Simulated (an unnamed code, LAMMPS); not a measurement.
# Glassy 85GeO2-15Li2O (mol %) (78 atoms): cheaper and dearer calculations compared, part 3 of 3

Aim: see how far forces, energy, pressure and gap of glassy 85GeO2-15Li2O (mol %) (78 atoms) move when the settings change, and what each change costs. A setting counts as converged where the r.m.s. difference of forces stays under 1 % of the r.m.s. force.

unnamed code; Kohn-Sham DFT, PBE, PAW (set soft_2), plane waves.

The cell: 22 Ge, 8 Li and 48 O. The quench rate of 30 K/ps is many orders above laboratory rates. The network of bonds at the start is that of the classical potential that made the cell. Only the Γ point is sampled in the main run, in a cell whose shortest periodic width is 10 Å.

So far. Step 10 (Spin polarised): Forces differ from the reference by 0.022 meV/Å r.m.s., 0.002 % of their size. The run ended on the unpolarised solution; from a start without moments that doesn't show that none is preferred. Step 11 (Cutoff 350 eV): Forces differ from the reference by 16 meV/Å r.m.s., 1.4 % of their size, over a tolerance of 1 %; the energy by +53 meV/atom, the pressure by +0.19 GPa and the gap by -0.0094 eV.

### 13. The reference in detail

The comparisons rest on this run, so its electronic structure is set out here.

Neighbours are counted within 2.27 Å (O-Ge), 2.58 Å (O-Li).

Length of the force by element and coordination:

| element | coordination | atoms | mean length of the force (eV/Å) | spread | least | most |
| --- | --- | --- | --- | --- | --- | --- |
| Ge | all | 22 | 2.11 | 0.758 | 0.973 | 3.34 |
| Ge | 4 | 20 | 2.04 | 0.756 | 0.973 | 3.34 |
| Ge | 5 | 1 | 3.06 | 0 | 3.06 | 3.06 |
| Ge | 6 | 1 | 2.58 | 0 | 2.58 | 2.58 |
| Li | all | 8 | 0.633 | 0.295 | 0.133 | 0.996 |
| Li | 2 | 1 | 0.133 | 0 | 0.133 | 0.133 |
| Li | 3 | 2 | 0.714 | 0.280 | 0.434 | 0.994 |
| Li | 4 | 5 | 0.701 | 0.225 | 0.308 | 0.996 |
| O | all | 48 | 1.79 | 0.605 | 0.901 | 3.21 |
| O | 2 | 31 | 1.70 | 0.536 | 0.901 | 2.97 |
| O | 3 | 13 | 2.10 | 0.646 | 1.25 | 3.21 |
| O | 4 | 2 | 1.85 | 0.61 | 1.24 | 2.46 |
| O | 5 | 2 | 1.09 | 0.0308 | 1.06 | 1.12 |

Intrinsic-atomic-orbital charges by element and coordination:

| element | coordination | atoms | mean charge (e) | spread | least | most |
| --- | --- | --- | --- | --- | --- | --- |
| Ge | all | 22 | 1.59 | 0.041 | 1.44 | 1.63 |
| Ge | 4 | 20 | 1.60 | 0.0264 | 1.53 | 1.63 |
| Ge | 5 | 1 | 1.56 | 0 | 1.56 | 1.56 |
| Ge | 6 | 1 | 1.44 | 0 | 1.44 | 1.44 |
| Li | all | 8 | 0.795 | 0.0198 | 0.759 | 0.832 |
| Li | 2 | 1 | 0.832 | 0 | 0.832 | 0.832 |
| Li | 3 | 2 | 0.776 | 0.017 | 0.759 | 0.793 |
| Li | 4 | 5 | 0.795 | 0.0102 | 0.78 | 0.81 |
| O | all | 48 | -0.861 | 0.088 | -1.21 | -0.782 |
| O | 2 | 31 | -0.821 | 0.016 | -0.860 | -0.782 |
| O | 3 | 13 | -0.889 | 0.0667 | -1.06 | -0.815 |
| O | 4 | 2 | -1.000 | 0.103 | -1.10 | -0.897 |
| O | 5 | 2 | -1.16 | 0.0539 | -1.21 | -1.11 |

States in the cell by windows of 1 eV, zero at the Fermi level; the larger projections on atomic orbitals stand beside the total:

| from (eV) | to (eV) | total | O p | Ge p | Ge s | O s |
| --- | --- | --- | --- | --- | --- | --- |
| -18 | -17 | 37.8 | 0.3 | 6.1 | 0.7 | 28.8 |
| -17 | -16 | 12.8 | 0.1 | 1.8 | 0.2 | 10.1 |
| -16 | -15 | 3.9 | 0.0 | 0.4 | 0.1 | 3.2 |
| -15 | -14 | 0.1 | 0.0 | 0.0 | 0.0 | 0.1 |
| -14 | -11 | 0.0 | 0.0 | 0.0 | 0.0 | 0.0 |
| -11 | -10 | 6.3 | 3.6 | 0.2 | 2.1 | 0.3 |
| -10 | -9 | 8.7 | 5.0 | 0.4 | 2.6 | 0.5 |
| -9 | -8 | 9.5 | 5.7 | 0.8 | 2.3 | 0.7 |
| -8 | -7 | 14.2 | 9.0 | 1.7 | 2.4 | 0.9 |
| -7 | -6 | 13.4 | 9.6 | 2.8 | 0.5 | 0.3 |
| -6 | -5 | 28.6 | 21.2 | 6.5 | 0.2 | 0.3 |
| -5 | -4 | 16.8 | 13.1 | 2.3 | 0.2 | 0.7 |
| -4 | -3 | 40.7 | 34.6 | 3.3 | 0.3 | 1.6 |
| -3 | -2 | 59.8 | 55.6 | 1.9 | 0.2 | 0.9 |
| -2 | -1 | 63.8 | 61.3 | 1.0 | 0.1 | 0.4 |
| -1 | 0 | 23.6 | 22.6 | 0.3 | 0.1 | 0.1 |
| 0 | 1 | 2.6 | 2.5 | 0.0 | 0.0 | 0.0 |
| 1 | 2 | 2.0 | 0.2 | 0.2 | 0.9 | 0.5 |
| 2 | 3 | 1.3 | 0.3 | 0.2 | 0.5 | 0.2 |
| 3 | 4 | 7.8 | 1.6 | 1.2 | 3.3 | 1.4 |
| 4 | 5 | 11.2 | 2.4 | 2.1 | 4.1 | 1.8 |

With fixed occupations the program's Fermi level is the highest filled level; weight inside the gap is the broadening of levels at its edges.

Between -26 and -18 eV lie 261 more states.

The levels nearest the highest filled one (over half full), pooled over k-points and spins:

| level less the highest filled one (eV) | occupation |
| --- | --- |
| -0.559 | 2 |
| -0.377 | 2 |
| -0.287 | 2 |
| -0.085 | 2 |
| -0.0527 | 2 |
| 0 | 2 |
| 1.46 | 0 |
| 2.94 | 0 |
| 3.23 | 0 |
| 3.47 | 0 |
| 3.49 | 0 |
| 3.96 | 0 |

Valence density in the bc plane at fractional x = 0.613, with atoms of Ge and Li and O within 0.2 Å of it. It is the smooth field of the valence electrons, not physical close to the nuclei.

Ten steps, logarithmic in the rise over the least value, from '_' (0 e/Å³) to '@' (25 e/Å³), each cell a mean:
```
::::......____________::++****==::..______________::--==--
****--::..____________::++****==..__________________..::--
@@@@++::..____________..--====::..__________________..::==
####==::..______________........__________________....::--
::------::..________........______________________....::::
..--++**++--..____..----::..____________::==::____........
..--**##**==::..::--++**==::____________==**++..____....__
..::==++==--====--==++**==::____________::==::____..----..
__....::::++@@@@**------::....::::________..........----..
______....++@@@@**::......__--****::____..::====--....____
________..::++++--..________--**++::____..==****++--..____
__________........____________....______..==****++::..____
____________..____________________________::--==--..______
____________________________________________......________
______......______________________________________________
____..--==--..____________________________________________
__..--****++--..__________________________________________
__..--**##**--..__________________________________________
____::--==--::________________________....________________
______......______________________..--====::........______
________..______________________..::++****==::::::::......
..____..--::____________________..::++****==::::::--====--
::..____....______________........::--==--::....::==****++
::..__________________..::==--::::........______..==****++
```
Columns run along b (10.4 Å), rows up along c (10.4 Å). Atoms in or near the plane, at fractional coordinates: Ge at (0.24, 0.61), Li at (0.73, 0.72), Li at (0.54, 0.58), O at (0.46, 0.95), O at (0.67, 0.12), O at (0.11, 0.73), O at (0.79, 0.54), O at (0.93, 0.03), O at (0.15, 0.28).

ELF in the bc plane at fractional x = 0.613, with atoms of Ge and Li and O within 0.2 Å of it. It is the smooth field of the valence electrons, not physical close to the nuclei.

Ten even steps from '_' (0.01 × 1e-1) to '@' (9.73 × 1e-1), each cell a mean:
```
--....::::....______++%%%%****##==....__________--**####**
....::::::..________==##%%****##++..______________..::--::
____......__________..++######**--__________________..::..
..__..::..____________..::--==::..______________..::----::
::::++****==..____::----::....________________..::--==--::
..++##**%%##--__::**####**--..____....__--##--__::--==--..
::####==**##--..==##%%##%%**::____..____##@@##__......____
::##%%####++::..--######%%##::__________::==::______::--__
..==++++==::____..==##%%%%==__::::______..::==++--__--==__
____....::..____..::--====..==@@@@--__..++##%%%%%%==..____
________..::....::....______==@@%%::__::##%%##++%%##--____
::..______..........__________..______::**%%##++##**::__..
--..______________________..::::::..____--**####**==..__::
..________________________..--====::____..::====--..____..
____..::--::..____________..::----::__________....________
__::++######++::____________......____________......______
..++%%##++####==..__________________________..------..____
..**%%##++##%%++..__________________....____..::----..____
__==##%%%%%%##==..______________..--****==::....::::..____
____--++++====::________________--**%%%%%%++::..::......__
::______..____________________..--##%%****##==::::::--====
**::__..++--______________......::**##****##==::::==**##%%
##--____..__________..--====--::::--**####**--..==##**++%%
**::__......________--**######++::::::==--::....++%%##**%%
```
Columns run along b (10.4 Å), rows up along c (10.4 Å). Atoms in or near the plane, at fractional coordinates: Ge at (0.24, 0.61), Li at (0.73, 0.72), Li at (0.54, 0.58), O at (0.46, 0.95), O at (0.67, 0.12), O at (0.11, 0.73), O at (0.79, 0.54), O at (0.93, 0.03), O at (0.15, 0.28).

Mean intrinsic-atomic-orbital charges: Ge +1.59, Li +0.79, O -0.86 e. The largest share in the top eV of filled states is O p (97 % of the projected weight), and in the lowest eV of empty states Ge s (45 % of the projected weight).

### 14. Local order

Bonds and neighbours are counted at the geometry of the runs.

Density 3.58 g/cm³, 14.40 Å³ an atom.

Pair distribution functions g(r), in bins of 0.2 Å:

| r (Å) | total | O-O | O-Ge | O-Li | Ge-Ge | Ge-Li | Li-Li |
| --- | --- | --- | --- | --- | --- | --- | --- |
| 1.60 | 0.79 | 0.00 | 2.26 | 0.00 | 0.00 | 0.00 | 0.00 |
| 1.80 | 3.51 | 0.00 | 9.77 | 0.99 | 0.00 | 0.00 | 0.00 |
| 2.00 | 0.74 | 0.00 | 0.56 | 4.37 | 0.00 | 0.00 | 0.00 |
| 2.20 | 0.28 | 0.00 | 0.00 | 1.75 | 0.00 | 0.00 | 5.77 |
| 2.40 | 0.12 | 0.13 | 0.00 | 0.61 | 0.00 | 0.00 | 0.00 |
| 2.60 | 0.84 | 1.74 | 0.07 | 0.16 | 0.00 | 0.77 | 8.45 |
| 2.80 | 1.64 | 3.74 | 0.00 | 1.03 | 0.00 | 1.59 | 0.00 |
| 3.00 | 0.86 | 1.58 | 0.23 | 0.39 | 0.20 | 0.83 | 6.21 |
| 3.20 | 0.73 | 0.80 | 0.16 | 0.46 | 2.12 | 2.47 | 0.00 |
| 3.40 | 1.04 | 0.88 | 0.36 | 0.70 | 4.49 | 2.19 | 1.23 |
| 3.60 | 0.81 | 0.51 | 1.04 | 0.81 | 0.44 | 1.57 | 2.21 |
| 3.80 | 0.87 | 0.72 | 1.06 | 1.21 | 0.39 | 0.71 | 0.00 |
| 4.00 | 1.06 | 0.68 | 1.54 | 1.68 | 0.35 | 0.32 | 0.84 |
| 4.20 | 1.27 | 0.75 | 2.04 | 1.64 | 0.41 | 0.57 | 0.82 |
| 4.40 | 1.21 | 0.78 | 1.86 | 1.09 | 1.05 | 0.80 | 0.71 |
| 4.60 | 1.13 | 0.89 | 1.36 | 1.11 | 1.48 | 0.85 | 1.35 |
| 4.80 | 1.01 | 0.98 | 0.92 | 1.41 | 1.20 | 0.78 | 0.00 |
| 5.00 | 0.87 | 1.05 | 0.71 | 0.74 | 1.03 | 0.70 | 0.56 |

Bonds by pair of elements; cutoffs follow the first minimum of g(r), held within bounds set by covalent radii, and pairs that aren't listed don't count as bonded:

| pair A-B | cutoff (Å) | bonds | mean length (Å) | spread (Å) | shortest (Å) | B about A | A about B |
| --- | --- | --- | --- | --- | --- | --- | --- |
| O-Ge | 2.27 | 91 | 1.75 | 0.066 | 1.66 | 1.90 | 4.14 |
| O-Li | 2.58 | 28 | 2.07 | 0.145 | 1.88 | 0.583 | 3.5 |

How many atoms have how many bonded neighbours:

| element | mean | 2 | 3 | 4 | 5 | 6 |
| --- | --- | --- | --- | --- | --- | --- |
| Ge | 4.14 | 0 | 0 | 20 | 1 | 1 |
| Li | 3.5 | 1 | 2 | 5 | 0 | 0 |
| O | 2.48 | 31 | 13 | 2 | 2 | 0 |

Bond angles (no mean is given where the spread exceeds 20°):

| angle | count | mean (°) | spread (°) |
| --- | --- | --- | --- |
| O-Ge-O | 145 | 109 | 14.7 |
| Ge-O-Ge | 43 | 148 | 12.5 |
| Ge-O-Li | 41 | - | - |
| O-Li-O | 37 | - | - |
| Li-O-Li | 18 | - | - |

Oxygen atoms by the number of network formers (Si, P, Ge, B, Al, As, Ga) bound to them:

| network formers bound to O | O atoms | per cent |
| --- | --- | --- |
| 0 | 0 | 0 |
| 1 | 5 | 10.4 |
| 2 | 43 | 89.6 |

Network units: each former by its oxygen neighbours and how many of them bridge to another former:

| former | O neighbours | bridging O | atoms |
| --- | --- | --- | --- |
| Ge | 4 | 3 | 4 |
| Ge | 4 | 4 | 16 |
| Ge | 5 | 5 | 1 |
| Ge | 6 | 5 | 1 |

Bond length by coordination (bonds to H left out):

| element | coordination | atoms | mean bond length (Å) |
| --- | --- | --- | --- |
| Ge | 4 | 20 | 1.73 |
| Ge | 5 | 1 | 1.83 |
| Ge | 6 | 1 | 1.92 |
| Li | 2 | 1 | 1.92 |
| Li | 3 | 2 | 2.02 |
| Li | 4 | 5 | 2.10 |
| O | 2 | 31 | 1.74 |
| O | 3 | 13 | 1.90 |
| O | 4 | 2 | 1.92 |
| O | 5 | 2 | 2.01 |

Rings of the network by King's shortest-path rule, up to 12 atoms, one path for each pair of neighbours; H, halogens, alkali and alkaline-earth atoms are left out, and the last column divides by all other atoms, bonded or not:

| ring size (atoms) | rings | per network atom |
| --- | --- | --- |
| 6 | 1 | 0.014 |
| 8 | 4 | 0.057 |
| 10 | 3 | 0.043 |
| 12 | 11 | 0.157 |

First main peaks of g(r), for some of the pairs, lie near 2.8 Å (O-O), 1.7 Å (O-Ge), 2.0 Å (O-Li) and 3.4 Å (Ge-Ge). By these cutoffs 91 % of Ge atoms have 4, 62 % of Li atoms have 4 and 65 % of O atoms have 2 bonded neighbours. The O-Ge-O angle averages 109° with a spread of 15°. 90 % of the oxygens bridge two formers (Ge) and 10 % are non-bridging. The commonest Ge unit has 4 oxygens, 4 of them shared with other formers (16 of 22 atoms). Rings of 12 atoms are the most common (58 % of those counted); sizes run from 6 to 12, where the search stops.

The surroundings of Li23, one of the 8 Li atoms, nearest first, numbered as they follow in the input and with coordinates relative to it.

| atom | x | y | z | distance (Å) | bonds | intrinsic-atomic-orbital charge (e) | Fx | Fy | Fz (eV/Å) |
| --- | --- | --- | --- | --- | --- | --- | --- | --- | --- |
| Li23 | 0.00 | 0.00 | 0.00 | 0.00 | 4 | 0.81 | -0.68 | 0.08 | 0.10 |
| O34 | 1.20 | -0.16 | -1.53 | 1.95 | 3 | -0.87 | -2.27 | -1.42 | 1.15 |
| O73 | -0.49 | -0.06 | 1.94 | 2.00 | 3 | -0.88 | -0.89 | -0.46 | -1.70 |
| O38 | -1.62 | -0.21 | -1.41 | 2.16 | 3 | -0.87 | 0.98 | -0.05 | 1.03 |
| O71 | -0.37 | -2.28 | -0.62 | 2.39 | 3 | -0.82 | 0.80 | 0.44 | 1.43 |
| Ge10 | -0.25 | -1.29 | -2.19 | 2.56 | 6 | 1.44 | -1.53 | -1.55 | -1.38 |
| Ge15 | 1.11 | 0.13 | 2.56 | 2.80 | 4 | 1.60 | -0.85 | 0.57 | 1.23 |
| O43 | 1.94 | 1.40 | 1.81 | 3.00 | 2 | -0.83 | -0.15 | 0.89 | -0.05 |
| O75 | 1.95 | -1.32 | 2.22 | 3.24 | 2 | -0.82 | 0.44 | -1.70 | -0.07 |
| Ge22 | 2.59 | 0.64 | -2.08 | 3.38 | 4 | 1.60 | 1.00 | 1.50 | -2.18 |
| Ge5 | -2.14 | 0.04 | 2.79 | 3.51 | 5 | 1.56 | 2.22 | 1.31 | 1.66 |
| O76 | 3.24 | 1.42 | -0.66 | 3.60 | 2 | -0.81 | 1.46 | 0.33 | 1.26 |
| Ge2 | -3.18 | 0.45 | -1.70 | 3.64 | 4 | 1.62 | 0.46 | -0.74 | -0.78 |

The column of bonds counts only the pairs O-Ge within 2.27 Å, O-Li within 2.58 Å; other neighbours, such as metal atoms beside each other in a compound, aren't counted, and periodic images can show an atom twice.

### 15. Summary of results

| Item | Value |
| --- | --- |
| free energy per atom | -1581.5646 eV/atom |
| pressure | 5.254 GPa |
| r.m.s. force component | 1.105 eV/Å |
| gap (highest filled to lowest empty level) | 1.46 eV |
| wall time of the 9 DFT runs | 12 min |

Tightening the reference moves its forces by 0.16 % with a cutoff of 600 eV, 0.94 % with the k-mesh 2×2×2 and 0.0014 % with the preset high at the same cutoff, within the tolerance. Of the other numerical variants, cutoff 350 eV (1.4 %) lies over 1 %. Among the changes of functional, dispersion, potentials or spin set against this reference that can be judged, functional HSE06 moves the forces most, by 202 meV/Å r.m.s. (18 %). Left aside here: spin polarised (0.022 meV/Å). The gap changes by +1.71 eV with HSE06.

In the run with charge +1 (smearing 0.025 eV, spin polarised): the cell holds a total moment of 0.982 μB. In the reference run: between filled and empty levels lie 1.46 eV (at Γ alone); a semilocal functional tends to put such gaps too low. In a disordered cell it changes from sample to sample, and tail or defect levels can set it. With the cutoffs above, 91 % of Ge atoms have 4, 62 % of Li atoms have 4 and 65 % of O atoms have 2 bonded neighbours. 90 % of the oxygens bridge two formers (Ge) and 10 % are non-bridging.

Caveats: The force components of 1.1 eV/Å r.m.s. reflect the temperature of the frame as well as the gap between the generating potential and DFT. The pressure of 5.3 GPa is that of one thermal frame, in which the classical model's bond lengths enter as well as the volume, without the kinetic term. Charged cells carry a uniform neutralising background, with no correction for images.

Wall times in the study that this comes from, which may hold more runs than are used here (Li4Ge11O24, 78 atoms), on shared hosts:

| program | run | level | charge | k-mesh | cutoff | hardware | runs | wall time |
| --- | --- | --- | --- | --- | --- | --- | --- | --- |
| unnamed code | SCF and DOS | PBE | 0 | 1×1×1 | 420 eV | 4 threads of Arm Neoverse V1 | 2 | 20 to 22 s each |
| unnamed code | SCF and DOS | HSE06 | 0 | 1×1×1 | 420 eV | 4 threads of Arm Neoverse V1 | 1 | 5.5 min |
| unnamed code | SCF and DOS | PBE | 0 | 2×2×2 | 420 eV | 4 threads of Arm Neoverse V1 | 1 | 2.8 min |
| unnamed code | SCF and DOS | PBE | 0 | 1×1×1 | 600 eV | 4 threads of Arm Neoverse V1 | 1 | 28 s |
| unnamed code | SCF and DOS | BLYP | 0 | 1×1×1 | 420 eV | 4 threads of Arm Neoverse V1 | 1 | 19 s |
| unnamed code | SCF and DOS | PBE, spin-polarised | +1 | 1×1×1 | 420 eV | 4 threads of Arm Neoverse V1 | 1 | 88 s |
| unnamed code | SCF and DOS | PBE, spin-polarised | 0 | 1×1×1 | 420 eV | 4 threads of Arm Neoverse V1 | 1 | 23 s |
| unnamed code | SCF and DOS | PBE | 0 | 1×1×1 | 350 eV | 4 threads of Arm Neoverse V1 | 1 | 14 s |

[Logs are printed without paths, hosts, clocks, repeated set-up lines and the standing remarks that a program may print on its own settings, such as how far it seeks lower states.]

[Hosts, paths, dates, database ids (printed as entryN), source tags and the programs' standing remarks are cut or masked in the printed files.]
